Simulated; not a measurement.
# Photoemission of the MXene Cr3C2 with O ends

What would XPS and angle-resolved spectra of the MXene Cr3C2 with O ends look like?

Calculated with an electronic-structure code; DFT, PBEsol, plane-wave PAW, default files, scalar-relativistic.

Report form: the programs' logs are mostly left out.

### Step 1. Set-up

The cell holds 7 atoms: 2 O, 3 Cr and 2 C. Cell: a = 2.850 Å, b = 2.850 Å, c = 21.700 Å, α = 90.0°, β = 90.0°, γ = 120.0°. It derives from Cr3C2. How the cell was made: MXene sheet; termination: O; lattice typed at the start. Regions: L1, 1 atom (1 O); L2, 1 atom (1 Cr); L3, 1 atom (1 C); in, 2 atoms (1 Cr and 1 C); rest, 2 atoms (1 Cr and 1 O). Vacuum lies along c.

### Step 2. Relaxation

The cut or typed positions aren't at rest, and spectra shift with geometry, so the relaxation comes first.

Input file input.yaml:

```yaml
crystal:
  lattice:
    - [2.85, 0.0, 0.0]
    - [-1.425, 2.4681724008, 0.0]
    - [0.0, 0.0, 21.7]
  atoms:
    - { symbol: O, position: [0.666666667, 0.333333333, 0.65437788] }
    - { symbol: Cr, position: [0.333333333, 0.666666667, 0.610599078], spin: 3.0 }
    - { symbol: C, position: [0.0, 0.0, 0.555299539] }
    - { symbol: Cr, position: [0.666666667, 0.333333333, 0.5], spin: 3.0 }
    - { symbol: C, position: [0.333333333, 0.666666667, 0.444700461] }
    - { symbol: Cr, position: [0.0, 0.0, 0.389400922], spin: 3.0 }
    - { symbol: O, position: [0.666666667, 0.333333333, 0.34562212] }
magnetization:
  spin_polarized: true
kpoints:
  mp_grid: { grid: [12, 12, 1] }
scf:
  occupations: { method: fermi_dirac, width: 0.05 }
  n_extra_bands: 8
hamiltonian:
  xc: pbesol
  pseudopotentials: { kind: paw }
output:
  forces: true
  write_potential: true
  volumetric_format: []
relax:
  f_tol: 0.03
  max_steps: 45
  cell: { fix: [c, alpha, beta] }
```

Run with:

```console
> dft run input.yaml --threads 8 --pin off --max-ram 12288MiB --backend cpu --events-out ev --progress --plain --runs-dir out
```

The job ended after 29 s (8 threads of Arm Neoverse N1, shared host; peak memory 0.8 GiB).

Relaxation path:

```csv
step,energy less that of the first step (eV),largest force component (eV/Å),pressure (GPa),volume (Å³)
1,0.0000,0.7535,-0.53,152.64
2,-0.0229,0.3901,-0.18,151.80
3,-0.0303,0.0624,-0.03,151.61
4,-0.0304,0.0296,-0.05,151.63
5,-0.0305,0.0022,0.01,151.59
6*,-0.0288,0.0021,-0.01,151.59
```

Relaxation steps marked * repeat the geometry before them on a plane-wave basis chosen anew for their cell, so energy and pressure can jump there.

Forces are held to the 12 operations that the run works with; a distortion that breaks them can't arise in this run.

```csv
cell as run,before,after,change
a (Å),2.850,2.840,-0.3 %
b (Å),2.850,2.840,-0.3 %
```

The atoms that moved most (Å, along periodic axes as changes of fractional coordinates times the final cell, across vacuum about the mean position):

```csv
atom,dx,dy,dz,length
C3,0.000,0.000,-0.031,0.031
C5,0.000,0.000,0.031,0.031
O7,0.000,0.000,-0.012,0.012
O1,0.000,0.000,0.012,0.012
Cr6,0.000,0.000,-0.006,0.006
Cr2,0.000,0.000,0.006,0.006
```

Numbers from this step:

| Property | Result |
| --- | --- |
| free energy | -11662.2041 eV |
| energy at zero smearing | -11662.1928 eV |
| smearing term TS | 0.02264 eV |
| Fermi energy | 2.323 eV |
| magnetization | 4.222 μB |
| absolute magnetization | 4.985 μB |
| site moments | -0.02604, 1.539, -0.1294, 0.7083, -0.1294, 1.539, -0.02604 μB |
| symmetry operations | 12 |
| pressure | -0.009486 GPa |
| work function, upper face | 6.431 eV |
| work function, lower face | 6.431 eV |

The relaxation ends with a largest force component of 0.0021 eV/Å.

### Step 3. Bands by layer

This is the main run. States are solved along the surface zone's path and weighed by where they lie along the normal, since photoemission sees the top layers.

Input file input.yaml:

```yaml
crystal:
  lattice:
    - [2.8401178766, 0.0, 0.0]
    - [-1.4200589383, 2.4596142309, 0.0]
    - [0.0, 0.0, 21.7]
  atoms:
    - { symbol: O, position: [0.6666666667, 0.3333333333, 0.6549449913] }
    - { symbol: Cr, position: [0.3333333333, 0.6666666667, 0.6108814104], spin: 3.0 }
    - { symbol: C, position: [0.0, 0.0, 0.5538671229] }
    - { symbol: Cr, position: [0.6666666667, 0.3333333333, 0.5], spin: 3.0 }
    - { symbol: C, position: [0.3333333333, 0.6666666667, 0.4461328771] }
    - { symbol: Cr, position: [0.0, 0.0, 0.3891185896], spin: 3.0 }
    - { symbol: O, position: [0.6666666667, 0.3333333333, 0.3450550087] }
magnetization:
  spin_polarized: true
kpoints:
  mp_grid: { grid: [18, 18, 1] }
scf:
  occupations: { method: fermi_dirac, width: 0.05 }
  n_extra_bands: 8
hamiltonian:
  xc: pbesol
  pseudopotentials: { kind: paw }
output:
  forces: true
  write_potential: true
  volumetric_format: []
  efg: { contact_densities: true }
  dos:
    projected: true
    de: 0.05
    e_range: [-30, 12]
    method: { smearing: { sigma: 0.15, scheme: gaussian } }
  eigenstates:
    kpoints:
      - [0.33333333, 0.33333333, 0.0]
      - [0.31666667, 0.31666667, 0.0]
      - [0.3, 0.3, 0.0]
      - [0.28333333, 0.28333333, 0.0]
      - [0.26666667, 0.26666667, 0.0]
      - [0.25, 0.25, 0.0]
      # [... 40 more points ...]
      - [0.36666667, 0.26666667, 0.0]
      - [0.35, 0.3, 0.0]
    e_range: [-8.0, 4.0]
    unfold:
      supercell_matrix: [[1, 0, 0], [0, 1, 0], [0, 0, 1]]
      layers:
        axis: 3
        edges: [0.160723, 0.437818, 0.437918, 0.562081, 0.562181, 0.839277]
```

The job ended after 21 s (8 threads; peak memory 0.93 GiB; 2.6 min of CPU time).

This step gave:

| Quantity | Value |
| --- | --- |
| free energy | -11662.2034 eV |
| energy at zero smearing | -11662.1914 eV |
| smearing term TS | 0.02387 eV |
| Fermi energy | 2.327 eV |
| magnetization | 4.247 μB |
| absolute magnetization | 4.993 μB |
| site moments | -0.02450, 1.540, -0.1272, 0.7196, -0.1272, 1.540, -0.02450 μB |
| zero of energy | Fermi level |
| share of occupied states in no projected shell | 0.0061 of the occupied states in the window |
| DOS at the Fermi level | 2.955 states/eV/cell |
| work function, upper face | 6.428 eV |
| work function, lower face | 6.428 eV |

A(k,E), total, spin up over k along the path and E. Zero: Fermi level.

Values in eV⁻¹, 12 rows by 16 columns, each cell a mean:
```
3.20 2.60 2.62 3.30 3.46 3.18 2.78 2.93 3.48 3.31 3.13 2.67 2.31 2.28 2.69 3.23
2.69 3.40 3.45 2.30 2.06 2.70 3.29 3.05 2.11 1.89 2.21 3.11 3.73 3.76 3.32 2.68
3.95 3.40 2.90 3.07 3.04 3.67 4.26 4.01 3.13 2.89 3.24 3.16 3.03 3.12 3.61 3.95
0.72 0.98 1.41 1.79 2.17 2.81 3.69 3.16 2.49 2.17 1.65 1.72 2.02 1.74 0.95 0.72
0.30 0.33 0.40 0.63 1.48 2.23 1.60 2.13 2.16 1.57 1.74 2.45 2.50 1.41 0.41 0.30
0.43 0.55 1.10 1.88 2.09 1.13 0.77 0.81 1.55 1.69 1.55 0.85 0.60 1.36 1.19 0.46
2.33 2.91 3.02 2.77 2.61 2.42 2.29 2.41 2.53 2.60 1.86 1.36 1.29 1.07 1.76 2.26
3.69 2.50 2.13 2.25 1.76 1.42 1.34 1.33 1.54 1.79 2.14 2.33 1.97 2.57 3.01 3.75
1.98 3.37 3.23 3.02 2.74 2.37 2.35 2.30 2.61 3.20 3.45 3.77 4.20 3.97 3.49 1.97
3.26 2.55 3.15 3.20 3.12 3.42 3.47 3.50 3.22 3.04 2.81 2.42 2.43 2.44 2.69 3.34
3.46 3.24 2.60 1.89 1.22 0.69 0.59 0.63 0.88 1.54 1.95 1.44 0.86 1.10 1.92 3.26
0.50 0.51 0.37 0.39 0.80 1.08 1.01 1.05 1.02 0.62 0.76 1.29 1.03 1.15 1.28 0.60
```
Columns: k along the path (Å⁻¹) from 0 to 3.49; rows upwards: E (eV) from -7.7 to 0.981.

A(k,E), total, spin dn over k along the path and E. Zero: Fermi level.

Ten even steps from '_' (0.16 eV⁻¹) to '@' (5.27 eV⁻¹), each cell a mean:
```
%%**++====++====++##@@%%####@@%%**++++++++**++++++++++**##%%
======------========**@@@@@@##==--====++==--------------====
__..::--::::::------==**####==----::::..............::::..__
______....::::--------==##==----::..______________....______
______________......--****##--::::::::..________....________
________________..::==--::--==--......::::::::::..__________
________________::::--______------..____......::____________
______________::::--..______..::--==--::::------::__________
____________::::--::__________::..::======------==::..______
________..::--==--..__________..::..........____..--::..____
....::--++******==------==------++==--......______..::::::..
==++******++==--====++==--==++==--====++==--::::::..::--====
**++**++==--::--::----::--::::--::::----====--::--======++**
##**==--==++++==--::..........::----==--==++******####**####
==++++####++++++====------------==++##****##%%%%%%%%%%##++==
--==**++========**##@@@@@@@@@@%%**====++++==------====++==--
======--==**********++++++++++++****++++==------------==++==
@@##++****++++==--::..........::::--++========--======++##@@
********++==--::..______________....::------......::::--++**
..::::........::::..__________..::::::::::::::::::::::::::..
__________________..::::::::::....______..::........::::____
________________________..________________..::..::::..______
```
Columns: k along the path (Å⁻¹) from 0 to 3.49; rows upwards: E (eV) from -7.7 to 0.981.

A(k,E), top over k along the path and E. Zero: Fermi level.

Ten even steps from '0' (0.15 eV⁻¹) to '9' (3.55 eV⁻¹), each cell a mean:
```
543334566787677766654433333345
444344555567776655555544444444
223433322346664322222334344322
223444333344654332223344444322
554322333456665433333333333455
222222222344344433333333333222
000001113354544432211122210000
000000012323333322222334200000
000000122221002222233333420000
000001332200000122222100132100
111235444211111132210000013311
455664433222222233322111112444
667654322222222223333322223466
765334332111211122334555566677
655566654322332345667899988766
346655566788888776677777766543
344445567999999986555444444443
765566665554444556644444444567
876765432211111123333321123468
334322222100000112233222222333
000000001111111111012222211210
000000000011111000000111111000
```
Columns: k along the path (Å⁻¹) from 0 to 3.49; rows upwards: E (eV) from -7.7 to 0.981.

A(k,E), middle over k along the path and E. Zero: Fermi level.

Ten even steps from '_' (0.11 eV⁻¹) to '@' (4.03 eV⁻¹), each cell a mean:
```
@@%%**++++====----++**++++++****==========++++++++++++**%%@@
++++++==----==========++==++====------================++++++
----==++==--::::::--==******==--::::::....::--------====----
::::::--============++**@@**++==--::::::::::......----::::::
::........::--------==%%@@@@++----------::::....::::::..::::
____........::....::====::--==--::::::::::::::::::......____
__________......::::--......------::........::::..__________
______________..::--::::::::::::::--::::----====::__________
____________....::::::..__..::--::::----====----==::________
__________..::------..........::--::----::........::..______
______..::====++==----==++==----++--::......______......____
....::--========++++##%%##%%##++**++====--------::..........
----==--------====++**==--==++++--==--------::::----::::----
++==--::----====----::......::------::::::::....::--======++
==============--::..__________..::----::::--------==++++====
::--++++==--::::::..............::::----::----======++++--::
::==++----==--::::..............::::--==--------------++==::
**++----++==--::......__..........::--======------------++**
##++==++==--::..__________________..::::::::..........::==**
::----::..........______________........::....__......::--::
________________..................______......____....::..__
____________________..........____________..::....::::..____
```
Columns: k along the path (Å⁻¹) from 0 to 3.49; rows upwards: E (eV) from -7.7 to 0.981.

Peaks of A(k,E) at the labelled points: for each region the eleven nearest the zero at most, each over 6 % of that point's highest, less those above the energy where the solved bands run out; weight and spread sum the levels within three half widths or 0.3 eV, so near peaks share levels. Peaks of the spectral function, the first 40 of 73 rows:

```csv
point,weight on,E (eV),A (1/eV),weight near the peak,rms spread of levels (eV)
K,total,-6.26,10.67,11,0.235
K,total,-5.32,3.631,4,0.413
K,total,-4.46,8.399,9,0.247
K,total,-0.74,5.579,4,0.103
K,total,-0.12,3.236,4,0.4
K,total,0.76,8.543,9,0.262
K,top,-6.1,3.436,3.661,0.238
K,top,-5.32,1.269,1.382,0.417
K,top,-4.46,2.999,3.165,0.25
K,top,-3.78,2.381,2.373,0.248
K,top,-0.8,2.304,1.713,0.103
K,top,0.68,2.038,2.614,0.309
K,middle,-6.24,3.826,3.669,0.228
K,middle,-5.32,1.091,1.234,0.398
K,middle,-4.42,2.405,2.667,0.24
K,middle,-0.66,1.073,1.339,0.304
K,middle,-0.12,1.686,1.417,0.326
K,middle,0.8,4.624,3.77,0.175
Γ,total,-5.54,8.741,10,0.299
Γ,total,-5.24,7.406,9,0.233
Γ,total,-4.26,2.961,2,0.198
Γ,total,-3.54,5.256,5,0.22
Γ,total,-1.78,4.884,4,0.159
Γ,total,-1.52,5.163,4,0.159
Γ,total,-0.56,10.67,11,0.267
Γ,total,-0.16,9.278,12,0.375
Γ,total,0.42,7.744,11,0.42
Γ,total,0.9,7.388,8,0.278
Γ,top,-7.32,0.806,0.671,0.152
Γ,top,-5.54,3.922,4.518,0.298
Γ,top,-5.24,3.282,4.087,0.235
Γ,top,-4.28,0.956,0.669,0.198
Γ,top,-3.88,0.998,1.167,0.367
Γ,top,-1.52,2.202,1.691,0.157
Γ,top,-0.56,2.563,3.021,0.294
Γ,top,-0.16,2.894,3.538,0.38
Γ,top,0.42,2.983,3.832,0.4
Γ,top,0.88,2.57,3.357,0.308
Γ,middle,-7.32,0.756,0.658,0.152
Γ,middle,-5.6,0.914,0.962,0.295
```

The DOS has structure finer than the step of the table below, so its rows give means over 0.5 eV, whole bins alone (the curve runs from -21.3 to 0.775 eV). Peaks (eV: height): total -18.73: 7.53, -5.72: 6.94, -4.83: 8.21, 0.47: 6.86; Cr 3d -11.43: 0.804, -5.12: 3.17, -0.53: 5.72, 0.47: 4.96; O 2p -5.72: 2.66, -4.83: 3.84, 0.47: 0.796; C 2p -5.83: 2.04, -5.12: 1.31, -3.83: 1.31, -2.42: 1.14; C 2s -11.43: 1.76.

* holds the states left over by the projection beside any projected weight of its own. Table of DOS by E, zero at the Fermi level; means over each step; 7 of 8 lines; values in states/eV/cell:

```csv
E (eV),total,Cr 3d,O 2p,C 2p,C 2s,Cr 4s,Cr 4p*
-20.5,0,0,0,0,0,0,0
-20.0,0.00201,2.8e-5,1.8e-5,1.8e-5,2.1e-6,5.0e-4,1.1e-5
-19.5,0.986,0.0256,0.0101,0.00843,0.00106,0.204,0.00757
-19.0,4.61,0.349,0.0532,0.0257,0.00350,0.349,0.0498
-18.5,2.40,0.244,0.0261,0.00822,8.9e-4,0.0448,0.0267
-18.0,5.3e-4,5.7e-5,5.5e-6,0,0,3.1e-6,6.1e-6
-17.5,0,0,0,0,0,0,0
-17.0,0,0,0,0,0,0,0
-16.5,0,0,0,0,0,0,0
-16.0,0,0,0,0,0,0,0
-15.5,0,0,0,0,0,0,0
-15.0,0,0,0,0,0,0,0
-14.5,0.00363,3.2e-5,1.8e-5,9.9e-5,0.00149,0.00176,4.3e-5
-14.0,0.266,0.00492,0.00132,0.00917,0.112,0.123,0.00359
-13.5,0.433,0.0191,0.00219,0.0226,0.193,0.173,0.00743
-13.0,0.459,0.0359,0.00261,0.0320,0.223,0.147,0.00928
-12.5,0.526,0.0611,0.00359,0.0406,0.277,0.125,0.0112
-12.0,1.39,0.200,0.0183,0.0717,0.849,0.177,0.0358
-11.5,2.62,0.668,0.0268,0.0848,1.59,0.167,0.0557
-11.0,2.18,0.557,0.0149,0.0329,1.46,0.0505,0.0519
-10.5,0.131,0.0302,7.1e-4,0.00135,0.0927,0.00152,0.00364
-10.0,0,0,0,0,0,0,0
-9.5,0,0,0,0,0,0,0
-9.0,0,0,0,0,0,0,0
-8.5,0.00121,4.5e-4,1.9e-4,4.8e-4,5.8e-6,5.8e-5,6.8e-6
-8.0,0.198,0.0723,0.0325,0.0785,0.00245,0.00885,0.00141
-7.5,0.864,0.304,0.159,0.332,0.0157,0.0311,0.00819
-7.0,2.28,0.789,0.598,0.730,0.0332,0.0781,0.0257
-6.5,3.61,1.12,1.40,0.868,0.0435,0.108,0.0523
-6.0,6.27,1.83,2.44,1.66,0.0520,0.0932,0.140
-5.5,5.76,2.10,2.14,1.28,0.0556,0.0371,0.100
-5.0,7.61,2.95,3.23,1.23,0.0493,0.0272,0.0909
-4.5,5.27,1.85,2.30,0.934,0.0310,0.0297,0.0686
-4.0,4.84,1.92,1.54,1.20,0.0316,0.0170,0.0528
-3.5,4.21,1.58,1.42,1.06,0.0369,0.00952,0.0453
-3.0,2.72,0.917,0.918,0.789,0.0280,0.00509,0.0422
-2.5,2.65,0.881,0.709,0.983,0.0147,0.00376,0.0508
-2.0,1.29,0.598,0.265,0.394,0.00644,0.00141,0.0187
-1.5,2.00,1.38,0.367,0.220,0.0129,0.00413,0.0180
-1.0,3.63,2.65,0.571,0.319,0.0275,0.0123,0.0406
-0.5,5.39,4.55,0.431,0.268,0.0405,0.0228,0.0523
0.0,3.41,2.65,0.317,0.353,0.0144,0.0272,0.0396
0.5,6.19,4.52,0.705,0.781,0.0299,0.0533,0.0869
```

Sums over each group's atoms; a table of it gives point samples, which can step over narrow peaks. The DOS of the group by E, zero at the Fermi level; 7 of 14 lines; values in states/eV:

```csv
E (eV),inner group: Cr 3d,layer 2: Cr 3d,other layers: Cr 3d,layer 1: O 2p,other layers: O 2p,layer 3: C 2p,inner group: C 2p
-20,0,1.8e-6,1.8e-6,0,0,1.3e-6,1.3e-6
-19,0.00324,0.162,0.162,0.0261,0.0261,0.0130,0.0130
-18,0,0,0,0,0,0,0
-17,0,0,0,0,0,0,0
-16,0,0,0,0,0,0,0
-15,0,0,0,0,0,0,0
-14,8.9e-4,0.00181,0.00181,6.9e-4,6.9e-4,0.00454,0.00454
-13,0.00572,0.0154,0.0154,0.00134,0.00134,0.0164,0.0164
-12,0.0812,0.0483,0.0483,0.00895,0.00895,0.0339,0.0339
-11,0.281,0.155,0.155,0.00775,0.00775,0.0167,0.0167
-10,0,0,0,0,0,0,0
-9,0,0,0,0,0,0,0
-8,0.0280,0.0201,0.0201,0.0151,0.0151,0.0366,0.0366
-7,0.224,0.283,0.283,0.293,0.293,0.365,0.365
-6,0.534,0.680,0.680,1.26,1.26,0.855,0.855
-5,0.813,1.11,1.11,1.64,1.64,0.634,0.634
-4,1.02,0.436,0.436,0.739,0.739,0.598,0.598
-3,0.378,0.238,0.238,0.440,0.440,0.376,0.376
-2,0.184,0.179,0.179,0.111,0.111,0.173,0.173
-1,0.603,1.04,1.04,0.300,0.300,0.170,0.170
0,1.06,0.687,0.687,0.143,0.143,0.162,0.162
```

(Part 1 of 2 ends here.)

[Logs are printed without paths, hosts, clocks, repeated set-up lines and the standing remarks that a program may print on its own settings, such as how far it seeks lower states.]

[Hosts, paths, dates, database ids (printed as entryN), source tags and the programs' standing remarks are cut or masked in the printed files.]

[Maps of the electrostatic potential energy from the program leave out the sawtooth potential of an applied field or a dipole correction, so their vacuum need not be flat; work functions include it.]
